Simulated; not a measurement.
## (PbS)1(PbSe)2 [001] superlattice, started as rocksalt type: from the cell to its phonons

Task: relax (PbS)1(PbSe)2 [001] superlattice, started as rocksalt type, then find its harmonic phonons.

Method: DFT LDA, scalar-relativistic, plane waves, PAW.

The structure was built from a prototype and need not be the compound's stable phase.

### Step 1. Starting point

The structure is tetragonal, space group I4/mmm (No. 139). The conventional cell has a = 4.285 Å, b = 4.285 Å, c = 18.180 Å, α = 90.00°, β = 90.00°, γ = 90.00°. Nearest to Pb lie 2 Se at 3.03 Å and 4 S at 3.03 Å. Nearest to Pb lie 1 S at 3.03 Å and 5 Se at 3.03 Å. Nearest to S lie 6 Pb at 3.03 Å. Nearest to Se lie 6 Pb at 3.03 Å. Farther neighbours and most contacts between anions are not listed.

### Step 2. Relaxation, smearing width 0.01 eV

Harmonic phonons are second derivatives at a point where the forces vanish, and they are wanted at zero stress, so atoms and cell are relaxed first.

The input, input.yaml:

```yaml
crystal:
  lattice:
    - [3.03, 3.03, 0.0]
    - [-3.03, 3.03, 0.0]
    - [3.03, 0.0, 9.09]
  atoms:
    - { symbol: Pb, position: [0.0, 0.0, 0.0] }
    - { symbol: Pb, position: [0.333333, 0.666667, 0.333333] }
    - { symbol: Pb, position: [0.666667, 0.333333, 0.666667] }
    - { symbol: S, position: [0.5, 0.5, 0.0] }
    - { symbol: Se, position: [0.833333, 0.166667, 0.333333] }
    - { symbol: Se, position: [0.166667, 0.833333, 0.666667] }
kpoints:
  mp_grid: { grid: [8, 8, 8] }
hamiltonian:
  xc: lda
scf:
  occupations: { method: gaussian, width: 0.01 }
output:
  forces: true
  stress: true
  eigenvalues: true
relax:
  adjacent_minimum: "off"
  f_tol: 0.005
  max_steps: 80
  cell: { stress_tol: 0.05 }
```

Started as:

```
$ dft run input.yaml --threads 8 --pin off --max-ram 14336MiB --backend cpu --events-out ev --progress --plain --runs-dir out
```

Numbers of over 12 decimals in the logs are rounded to 6 here.

Output:

```text
Warning: the atoms were moved onto the symmetric positions of the space group found under crystal.symmetry.tolerance 1.0e-5 (fractional; no operation is sought that the atoms, as they stand in a round, miss by more than twice it, and no atom is moved by as much as it), and the run uses the moved positions. Before a round's move an operation carried an atom to 6.06e-6 Å from where it should land, the largest such dist [...]
Engine: dft, x86_64-unknown-linux-gnu
Pseudopotentials: kind: paw
Pseudopotential: Pb, paw, valence charge 14, recommended cutoff 420 eV (normal), Pb.paw
Pseudopotential: S, paw, valence charge 6, recommended cutoff 420 eV (normal), S.paw
Pseudopotential: Se, paw, valence charge 16, recommended cutoff 420 eV (normal), Se.paw
Functional definition: SPW92
  exchange = slater_x
  correlation = pw_c
Crystal: 6 atoms, lattice volume = 166.909 Å³
Basis set: ecut = 420 eV, 3223 PW (Γ)
Bands: 48, of which v1, the nominal top of the filled ones, is band 40 counted from 1 (39 counted from 0)
Symmetry: 16 space group operations
Space group: I4/mmm (ITA 139), of the structure as read, at distance tolerance 5.5e-5 Å
k-points: 59 of 512
Non-local potential: Pb, projectors of the file, l = 0: 2, l = 1: 2, l = 2: 2, l = 3: 2
Non-local potential: S, projectors of the file, l = 0: 2, l = 1: 2, l = 2: 2
Non-local potential: Se, projectors of the file, l = 0: 2, l = 1: 2, l = 2: 3, l = 3: 1
PAW form: soft (Blöchl's): semilocal exchange-correlation on the pseudo side does not see the compensation charge
PAW frozen core: Pb, regenerated for the run's functional, and the local potential with it (the file was generated under x = pbe(κ = 0.804, μ = 0.219515), c = pbe(β = 0.066725))
PAW frozen core: S, regenerated for the run's functional, and the local potential with it (the file was generated under x = pbe(κ = 0.804, μ = 0.219515), c = pbe(β = 0.066725))
PAW frozen core: Se, regenerated for the run's functional, and the local potential with it (the file was generated under x = pbe(κ = 0.804, μ = 0.219515), c = pbe(β = 0.066725))
PAW one-centre angular grid: Pb, 590 points (default); XC on 64 Gauss nodes
PAW one-centre angular grid: S, 110 points (default); XC on 64 Gauss nodes
PAW one-centre angular grid: Se, 590 points (default); XC on 64 Gauss nodes
Initial density: superposition of atomic densities (neutral atoms: chi_scale 0, normalization atom), corrected by the library's trained network
Initial wavefunctions: pseudopotential atomic-orbital guess
Functional: x = slater, c = lda
SCF iter   1: F=—  HF=-46446.171481 eV  |F-HF|=—  |Δ(HF+E_count)|=         —  Δρ=4.88e-3  dr2=4.93e-2  ethr=1.77e-3  ⟨swp⟩=7.4  Hψ=11782  notcnv=0
preconditioner: auto → Resta (q_TF=auto, 2.414 Å⁻¹)  ε∞=3.5  [insulator: Δε(μ)=0.164 eV  Ē_g=14.184 eV  σ=0.010 eV  W_gap=1.00  n_scr=42 (ndim 8)  ℏωp=22.3 eV  f_vac=0.012  D(μ)=0.00/eV (n_scr^D=0)  ε∞_Penn≈3.5]
SCF iter   2: F=—  HF=-46446.156931 eV  |F-HF|=—  |Δ(HF+E_count)|=   1.45e-2  Δρ=2.33e-3  dr2=5.65e-3  ethr=6.16e-5  ⟨swp⟩=2.3  Hψ=3886  notcnv=0  defer=153
SCF iter   3: F=—  HF=-46446.155171 eV  |F-HF|=—  |Δ(HF+E_count)|=   1.76e-3  Δρ=7.13e-4  dr2=8.54e-4  ethr=7.07e-6  ⟨swp⟩=2.7  Hψ=4681  notcnv=0  defer=153
SCF iter   4: F=—  HF=-46446.154957 eV  |F-HF|=—  |Δ(HF+E_count)|=   2.13e-4  Δρ=1.75e-4  dr2=5.14e-5  ethr=1.07e-6  ⟨swp⟩=2.1  Hψ=3142  notcnv=0  defer=153
SCF iter   5: F=—  HF=-46446.154947 eV  |F-HF|=—  |Δ(HF+E_count)|=   9.81e-6  Δρ=5.24e-5  dr2=6.80e-6  ethr=6.42e-8  ⟨swp⟩=2.0  Hψ=5039  notcnv=0  defer=153
SCF iter   6: F=—  HF=-46446.154943 eV  |F-HF|=—  |Δ(HF+E_count)|=   4.22e-6  Δρ=1.59e-5  dr2=2.58e-7  ethr=8.50e-9  ⟨swp⟩=2.0  Hψ=5039  notcnv=0  defer=153
SCF iter   7: F=-46446.154943 eV  HF=-46446.154943 eV  |F-HF|=1.28e-8  |Δ(HF+E_count)|=   5.34e-8  Δρ=2.72e-6  dr2=2.06e-8  ethr=1.25e-10  ⟨swp⟩=9.7  Hψ=13624  notcnv=0
SCF 1 converged in 7 iterations: F = -46446.154943 eV  dr2 = 2.06e-8
  greatest PAW one-centre occupation: 1.000 electrons in one spin orbital (limit 2), on the Se atom at site 5 (counted from 0), in its partial waves of l = 2
relax step   1: F+E_penalty+E_count = -46446.15494314 eV  Δ(F+E_penalty+E_count) = +0.000e0 eV  max|allowed force component| = 2.281e-1 eV/Å  Δτ_max = 0.0000 Å  P = -2.194 GPa  Ω = 166.909 Å³  (7 SCF iters, dr2 threshold 1.00e-7 eV, accepted)
Crystal: 6 atoms, lattice volume = 155.508 Å³
Basis set: ecut = 420 eV, 3001 PW (Γ)
Initial density: handed on by an earlier stage of this run
Initial wavefunctions: those handed on with the density
iter 1 solved again at ethr=2.03e-5 eV; its pass at ethr=3.10e-3 eV (dr2=1.63e-2 eV) is discarded
SCF iter   1: F=—  HF=-46446.194403 eV  |F-HF|=—  |Δ(HF+E_count)|=         —  Δρ=2.26e-3  dr2=1.47e-2  ethr=2.03e-5  ⟨swp⟩=2.9  Hψ=15888  notcnv=0
preconditioner: auto → Resta (q_TF=auto, 2.442 Å⁻¹)  ε∞=3.6  [insulator: Δε(μ)=0.073 eV  Ē_g=14.438 eV  σ=0.010 eV  W_gap=1.00  n_scr=42 (ndim 8)  ℏωp=23.1 eV  f_vac=0.001  D(μ)=0.00/eV (n_scr^D=0)  ε∞_Penn≈3.6]
SCF iter   2: F=—  HF=-46446.191509 eV  |F-HF|=—  |Δ(HF+E_count)|=   2.89e-3  Δρ=1.36e-3  dr2=3.80e-3  ethr=1.84e-5  ⟨swp⟩=3.0  Hψ=3649  notcnv=0
SCF iter   3: F=—  HF=-46446.190589 eV  |F-HF|=—  |Δ(HF+E_count)|=   9.20e-4  Δρ=3.85e-4  dr2=7.96e-4  ethr=4.75e-6  ⟨swp⟩=2.4  Hψ=4122  notcnv=0
SCF iter   4: F=—  HF=-46446.190442 eV  |F-HF|=—  |Δ(HF+E_count)|=   1.47e-4  Δρ=1.06e-4  dr2=1.78e-5  ethr=9.94e-7  ⟨swp⟩=2.9  Hψ=4637  notcnv=0
SCF iter   5: F=—  HF=-46446.190450 eV  |F-HF|=—  |Δ(HF+E_count)|=   8.10e-6  Δρ=3.03e-5  dr2=2.21e-6  ethr=2.23e-8  ⟨swp⟩=2.0  Hψ=5192  notcnv=0
SCF iter   6: F=-46446.190449 eV  HF=-46446.190449 eV  |F-HF|=6.81e-8  |Δ(HF+E_count)|=   7.24e-7  Δρ=1.13e-5  dr2=1.59e-7  ethr=7.50e-10  ⟨swp⟩=7.6  Hψ=13063  notcnv=0
SCF 2 converged in 6 iterations: F = -46446.190449 eV  dr2 = 1.59e-7
relax step   2: F+E_penalty+E_count = -46446.19044916 eV  Δ(F+E_penalty+E_count) = -3.551e-2 eV  max|allowed force component| = 6.008e-2 eV/Å  Δτ_max = 0.0810 Å  P = +1.897 GPa  Ω = 155.508 Å³  energy of the carried Pulay correction = +1.527e-3 eV  (6 SCF iters, dr2 threshold 6.00e-7 eV, accepted)
Crystal: 6 atoms, lattice volume = 160.491 Å³
Basis set: ecut = 420 eV, 3097 PW (Γ)
iter 1 solved again at ethr=2.40e-6 eV; its pass at ethr=3.10e-3 eV (dr2=1.92e-3 eV) is discarded
SCF iter   1: F=—  HF=-46446.218673 eV  |F-HF|=—  |Δ(HF+E_count)|=         —  Δρ=8.63e-4  dr2=1.55e-3  ethr=2.40e-6  ⟨swp⟩=4.2  Hψ=16735  notcnv=0
preconditioner: auto → Resta (q_TF=auto, 2.429 Å⁻¹)  ε∞=3.5  [insulator: Δε(μ)=0.031 eV  Ē_g=14.317 eV  σ=0.010 eV  W_gap=0.97  n_scr=42 (ndim 8)  ℏωp=22.7 eV  f_vac=0.010  D(μ)=0.17/eV (n_scr^D=0)  ε∞_Penn≈3.5]
SCF iter   2: F=—  HF=-46446.218401 eV  |F-HF|=—  |Δ(HF+E_count)|=   2.71e-4  Δρ=5.10e-4  dr2=5.34e-4  ethr=1.94e-6  ⟨swp⟩=2.0  Hψ=3031  notcnv=0
SCF iter   3: F=—  HF=-46446.218280 eV  |F-HF|=—  |Δ(HF+E_count)|=   1.22e-4  Δρ=1.03e-4  dr2=4.83e-5  ethr=6.68e-7  ⟨swp⟩=2.2  Hψ=4055  notcnv=0
SCF iter   4: F=—  HF=-46446.218273 eV  |F-HF|=—  |Δ(HF+E_count)|=   7.08e-6  Δρ=3.51e-5  dr2=3.02e-6  ethr=6.04e-8  ⟨swp⟩=2.2  Hψ=3561  notcnv=0
SCF iter   5: F=-46446.218273 eV  HF=-46446.218273 eV  |F-HF|=5.06e-8  |Δ(HF+E_count)|=   3.98e-7  Δρ=1.01e-5  dr2=2.08e-7  ethr=7.50e-10  ⟨swp⟩=7.4  Hψ=12937  notcnv=0
SCF 3 converged in 5 iterations: F = -46446.218273 eV  dr2 = 2.08e-7
relax step   3: F+E_penalty+E_count = -46446.21827295 eV  Δ(F+E_penalty+E_count) = -2.782e-2 eV  max|allowed force component| = 3.138e-2 eV/Å  Δτ_max = 0.0228 Å  P = -0.066 GPa  Ω = 160.491 Å³  energy of the carried Pulay correction = +8.462e-4 eV  (5 SCF iters, dr2 threshold 6.00e-7 eV, accepted)
[...]
relax step   4: F+E_penalty+E_count = -46446.21863304 eV  Δ(F+E_penalty+E_count) = -3.601e-4 eV  max|allowed force component| = 1.193e-2 eV/Å  Δτ_max = 0.0048 Å  P = +0.005 GPa  Ω = 160.307 Å³  energy of the carried Pulay correction = +8.711e-4 eV  (4 SCF iters, dr2 threshold 6.16e-8 eV, accepted)
[...]
relax step   5: F+E_penalty+E_count = -46446.21869265 eV  Δ(F+E_penalty+E_count) = -5.961e-5 eV  max|allowed force component| = 8.244e-4 eV/Å  Δτ_max = 0.0025 Å  P = +0.006 GPa  Ω = 160.312 Å³  energy of the carried Pulay correction = +8.703e-4 eV  (5 SCF iters, dr2 threshold 8.90e-9 eV, accepted)
Initial wavefunctions: pseudopotential atomic-orbital guess (no wavefunctions were taken with the density)
iter 1 solved again at ethr=1.48e-7 eV; its pass at ethr=3.10e-3 eV (dr2=1.19e-4 eV) is discarded
SCF iter   1: F=—  HF=-46446.217857 eV  |F-HF|=—  |Δ(HF+E_count)|=         —  Δρ=4.65e-5  dr2=6.18e-7  ethr=1.48e-7  ⟨swp⟩=3.2  Hψ=20001  notcnv=0
SCF iter   2: F=—  HF=-46446.217856 eV  |F-HF|=—  |Δ(HF+E_count)|=   8.63e-7  Δρ=2.38e-5  dr2=1.69e-7  ethr=7.72e-10  ⟨swp⟩=2.0  Hψ=5189  notcnv=0
SCF iter   3: F=—  HF=-46446.217856 eV  |F-HF|=—  |Δ(HF+E_count)|=   1.60e-8  Δρ=6.53e-6  dr2=1.74e-8  ethr=2.11e-10  ⟨swp⟩=2.9  Hψ=4512  notcnv=0
SCF iter   4: F=—  HF=-46446.217856 eV  |F-HF|=—  |Δ(HF+E_count)|=   2.34e-9  Δρ=1.43e-6  dr2=1.26e-9  ethr=2.17e-11  ⟨swp⟩=2.0  Hψ=5191  notcnv=0
SCF iter   5: F=—  HF=-46446.217856 eV  |F-HF|=—  |Δ(HF+E_count)|=  3.57e-10  Δρ=1.44e-7  dr2=6.48e-11  ethr=1.58e-12  ⟨swp⟩=3.0  Hψ=4633  notcnv=0
SCF iter   6: F=-46446.217856 eV  HF=-46446.217856 eV  |F-HF|=0.00e0  |Δ(HF+E_count)|=  1.46e-11  Δρ=6.49e-8  dr2=4.37e-12  ethr=1.00e-12  ⟨swp⟩=4.2  Hψ=8654  notcnv=0
SCF 6 converged in 6 iterations: F = -46446.217856 eV  dr2 = 4.37e-12
relax step   6: F+E_penalty+E_count = -46446.21785603 eV  Δ(F+E_penalty+E_count) = +8.366e-4 eV  max|allowed force component| = 8.159e-4 eV/Å  Δτ_max = 0.0000 Å  P = +0.005 GPa  Ω = 160.312 Å³  stress off target by 1.01e-2 GPa  SCF on the basis re-selected at this cell (its energy is not comparable with the rows above)  (6 SCF iters)
basis re-selected at this cell: Δ(F+E_penalty+E_count) = +8.366e-4 eV, ΔP = -0.002 GPa vs the last step (what re-selecting the basis moved, of the pressure what is left beyond the Pulay correction that the steps carried, after the strain that the cell walked since its last selection, with what the two solves' SCF thresholds leave and, on support functions, any second-order correction that the steps lacked; it is no measure of the basis error at this ecutwfc). The dense FFT grid was sized anew with the basis: this SCF ran on 30×30×64 points, the steps before it on 30×30×72, so part of this shift can come from that change (see relax.cell in the input reference). [rest of the remark cut]
SCF converged after 6 iterations
Free energy (F): -46446.217856 eV
Harris-Foulkes:  -46446.217856 eV  (|F-HF|=0.00e0)
Internal energy: -46446.217843 eV  (E = F + TS)
E sigma→0 (E₀):  -46446.217849 eV
Entropy (-TS):   -0.000013 eV (-0.002 meV/atom)
Fermi energy:    9.226776 eV
--- Per-component energies (eV) ---
  E_band       = -895.339743
  E_kinetic    = 1211.689999
  E_local      = -8557.299653  (includes V_loc(G=0)·N_el)
  E_nonlocal   = -86.891619
  E_hartree    = 3901.685810
  E_xc         = -964.195609
  E_vxc        = -689.131132  (∫ρ·V_xc dr)
  E_paw        = -34523.862585  (= ΣΔE_a)
  E_vpaw       = -577.077924  (= ΣTr[D̂ρ^β])
  E_aug_tail   = -0.001213  (compensation charges beyond the density's cutoff)
  E_ewald      = -7431.697753
  E_core_change = 4.354781  (= ΣΔE_core)
  E_smearing   = -0.000013  (= −TS)
  E_closure    = 0.000000  (closes the sum)
  Σ components = -46446.217856   (vs F -46446.217856, Δ=0.00e0)
--- Forces (eV/Å), atoms counted from 1 ---
  atom   1  Pb    -0.00000000    -0.00000000     0.00000000
  atom   2  Pb     0.00000000     0.00000000    -0.00063032
  atom   3  Pb     0.00000000     0.00000000     0.00063032
  atom   4  S     -0.00000000     0.00000000     0.00000000
  atom   5  Se     0.00000000     0.00000000    -0.00081586
  atom   6  Se     0.00000000     0.00000000     0.00081586
  max |Σ_I F_I| component: 2.17e-19 eV/Å
--- Stress (GPa, compression-positive) ---
        0.002078       0.000000       0.000000
       -0.000000       0.002078       0.000000
        0.000000       0.000000       0.010072
  P = ⅓ Tr σ = 0.0047 GPa (0.047 kbar)
--- Band table (eV; the first three rows and the last of 59) ---
  k-point 0: bands = [... 36 lower, 5.9705, 7.0189, 7.0353, 7.0353, 12.8410, 13.0563, 13.0647, 13.2332, ... 4 higher]
  k-point 1: bands = [... 36 lower, 6.5455, 7.0080, 7.0080, 7.1480, 12.2083, 12.8890, 13.2810, 13.6365, ... 4 higher]
  k-point 2: bands = [... 36 lower, 6.9288, 6.9288, 7.2957, 7.5368, 11.4895, 12.7665, 12.7773, 13.5500, ... 4 higher]
  k-point 58: bands = [... 36 lower, 5.4552, 6.0924, 6.1695, 8.2518, 11.0089, 12.8386, 12.8386, 13.7780, ... 4 higher]
--- Relaxed structure (5 steps of the walk, 5 accepted, 1 SCFs on fresh bases) ---
  F+E_penalty+E_count = -46446.21785603 eV   max|allowed force component| = 8.159e-4 eV/Å   (the final SCF, on the basis selected at the relaxed cell)
  cell:  # Å, volume = 160.3122 Å³
    - [2.990551, 2.990551, 0]
    - [-2.990551, 2.990551, 0]
    - [2.990551, 0, 8.962603]
  atoms:
    - { symbol: Pb, position: [0, 0, 0] }
    - { symbol: Pb, position: [0.336939, 0.663061, 0.326123] }
    - { symbol: Pb, position: [0.663061, 0.336939, 0.673877] }
    - { symbol: S, position: [0.5, 0.5, 0] }
    - { symbol: Se, position: [0.832777, 0.167223, 0.334446] }
    - { symbol: Se, position: [0.167223, 0.832777, 0.665554] }
```

It took 17 s on 8 threads of Intel Xeon Platinum 8375C at 2.90GHz (Ice Lake), shared host; peak memory 0.96 GiB.

Step by step:

```csv
step,energy less that of the first step (eV),largest force component (eV/Å),pressure (GPa),volume (Å³)
1,0.0000,0.2281,-2.19,166.91
2,-0.0355,0.0601,1.90,155.51
3,-0.0633,0.0314,-0.07,160.49
4,-0.0637,0.0119,0.01,160.31
5,-0.0638,0.0008,0.01,160.31
6*,-0.0629,0.0008,0.00,160.31
```

Relaxation steps marked * repeat the geometry before them on a plane-wave basis chosen anew for their cell, so energy and pressure can jump there.

The run keeps the 16 symmetry operations that it works with, so distortions that break them were not tested.

```
conventional cell, symmetrised  before   after  change
                         a (Å)   4.285   4.229  -1.3 %
                         b (Å)   4.285   4.229  -1.3 %
                         c (Å)  18.180  17.925  -1.4 %
              volume (Å³/atom)   27.82   26.72  -4.0 %
```

The atoms that moved most (Å, as changes of fractional coordinates times the final cell):

```csv
atom,dx,dy,dz,length
Pb2,0.000,0.000,-0.065,0.065
Pb3,0.000,0.000,0.065,0.065
Se6,0.000,0.000,-0.010,0.010
Se5,0.000,0.000,0.010,0.010
```

Final coordinates:

```cif
data_structure
_symmetry_space_group_name_H-M 'P 1'
_symmetry_Int_Tables_number 1
_cell_length_a 4.2293
_cell_length_b 4.2293
_cell_length_c 9.4484
_cell_angle_alpha 102.933
_cell_angle_beta 77.067
_cell_angle_gamma 90.000
_cell_volume 160.31
loop_
_atom_site_label
_atom_site_type_symbol
_atom_site_fract_x
_atom_site_fract_y
_atom_site_fract_z
_atom_site_occupancy
Pb1 Pb 0.00000 0.00000 0.00000 1
Pb2 Pb 0.33694 0.66306 0.32612 1
Pb3 Pb 0.66306 0.33694 0.67388 1
S4 S 0.50000 0.50000 0.00000 1
Se5 Se 0.83278 0.16722 0.33445 1
Se6 Se 0.16722 0.83278 0.66555 1
```

This step gave:

```yaml
pressure: 0.004743 GPa
volume_per_atom: 26.72 Å³
gap_on_the_k_mesh: 0.02761 eV
direct_gap_on_mesh: 0.02761 eV
```

In this step the volume went from 27.82 to 26.72 Å³/atom.

### Step 3. Bringing the structure to rest, smearing width 0.1 eV

The relaxation is repeated from its end, on the mesh and smearing that suit the cell and gap now reached.

input.yaml, the sections that differ from step 2:

```yaml
crystal:
  lattice:
    - [2.9905505357, 2.9905505357, 0.0]
    - [-2.9905505357, 2.9905505357, 0.0]
    - [2.9905505357, 0.0, 8.9626033617]
  atoms:
    - { symbol: Pb, position: [0.0, 0.0, 0.0] }
    - { symbol: Pb, position: [0.336938652, 0.663061348, 0.326122696] }
    - { symbol: Pb, position: [0.663061348, 0.336938652, 0.673877304] }
    - { symbol: S, position: [0.5, 0.5, 0.0] }
    - { symbol: Se, position: [0.8327770992, 0.1672229008, 0.3344458017] }
    - { symbol: Se, position: [0.1672229008, 0.8327770992, 0.6655541983] }
scf:
  occupations: { method: gaussian, width: 0.1 }
# kpoints, hamiltonian, output, relax: as in step 2
```

Output:

```text
[...]
Crystal: 6 atoms, lattice volume = 160.312 Å³
Basis set: ecut = 420 eV, 3097 PW (Γ)
Bands: 48, of which v1, the nominal top of the filled ones, is band 40 counted from 1 (39 counted from 0)
Symmetry: 16 space group operations
[...]
k-points: 59 of 512
[...]
- [2.9905505357, 2.9905505357, 0.0]
    - [-2.9905505357, 2.9905505357, 0.0]
    - [2.9905505357, 0.0, 8.9626033617]
  atoms:
    - { symbol: Pb, position: [0.0, 0.0, 0.0] }
    - { symbol: Pb, position: [0.336938652, 0.663061348, 0.326122696] }
    - { symbol: Pb, position: [0.663061348, 0.336938652, 0.673877304] }
    - { symbol: S, position: [0.5, 0.5, 0.0] }
    - { symbol: Se, position: [0.83277709915, 0.16722290085, 0.3344458017] }
    - { symbol: Se, position: [0.167223, 0.832777, 0.6655541983] }
[key lines of the parts left out:]
SCF converged after 5 iterations
Free energy (F): -46446.218539 eV
Fermi energy:    9.225863 eV
P = ⅓ Tr σ = -0.0181 GPa (-0.181 kbar)
```

The job ended after 6.1 s (8 threads; peak memory 0.94 GiB; 45 s of CPU time).

Little changed from the start: no atom moved by 0.005 Å and no cell edge by 0.1 %.

Numbers from this step:

```yaml
pressure: -0.01809 GPa
gap_on_the_k_mesh: 0.02863 eV
direct_gap_on_mesh: 0.02863 eV
```

In this step the volume went from 26.72 to 26.72 Å³/atom.

### Step 4. Tight relaxation

Phonons need a cell at rest on their own settings, so the relaxation is repeated with tight tolerances on forces and stress, using the mesh and the filling of the phonon run that follows.

Edit input.yaml of step 3 so:

```diff
@@ -24,4 +24,4 @@
   adjacent_minimum: "off"
-  f_tol: 0.005
-  max_steps: 80
-  cell: { stress_tol: 0.05 }
+  f_tol: 0.001
+  max_steps: 60
+  cell: { stress_tol: 0.01 }
```

Output:

```text
[...]
Crystal: 6 atoms, lattice volume = 160.312 Å³
Basis set: ecut = 420 eV, 3097 PW (Γ)
Bands: 48, of which v1, the nominal top of the filled ones, is band 40 counted from 1 (39 counted from 0)
Symmetry: 16 space group operations
[...]
k-points: 59 of 512
[...]
cell:  # Å, volume = 160.2631 Å³
    - [2.990156, 2.990156, 0.0]
    - [-2.990156, 2.990156, 0.0]
    - [2.990156, 0, 8.962224]
  atoms:
    - { symbol: Pb, position: [0, 0, 0] }
    - { symbol: Pb, position: [0.336975, 0.663025, 0.326051] }
    - { symbol: Pb, position: [0.663025, 0.336975, 0.673949] }
    - { symbol: S, position: [0.5, 0.5, 0] }
    - { symbol: Se, position: [0.832777, 0.167223, 0.334447] }
    - { symbol: Se, position: [0.167223, 0.832777, 0.665553] }
[key lines of the parts left out:]
SCF converged after 7 iterations
Free energy (F): -46446.218544 eV
Fermi energy:    9.230888 eV
P = ⅓ Tr σ = 0.0003 GPa (0.003 kbar)
```

It took 12 s on 8 threads; peak memory 0.95 GiB.

Little changed from the start: no atom moved by 0.005 Å and no cell edge by 0.1 %.

This step gave:

| Property | Result |
| --- | --- |
| pressure | 3.12e-4 GPa |
| volume per atom | 26.71 Å³ |
| gap on the k-mesh | 0.02706 eV |
| direct gap on mesh | 0.02706 eV |

The largest force component left is 0.16 meV/Å and the pressure is 0.000 GPa, within the tolerances set. The cell now holds 26.71 Å³/atom.

(Part 1 of 2 ends here.)

[Logs are printed without paths, hosts, clocks, repeated set-up lines and the standing remarks that a program may print on its own settings, such as how far it seeks lower states.]

[Hosts, paths, dates, database ids (printed as entryN), source tags and the programs' standing remarks are cut or masked in the printed files.]
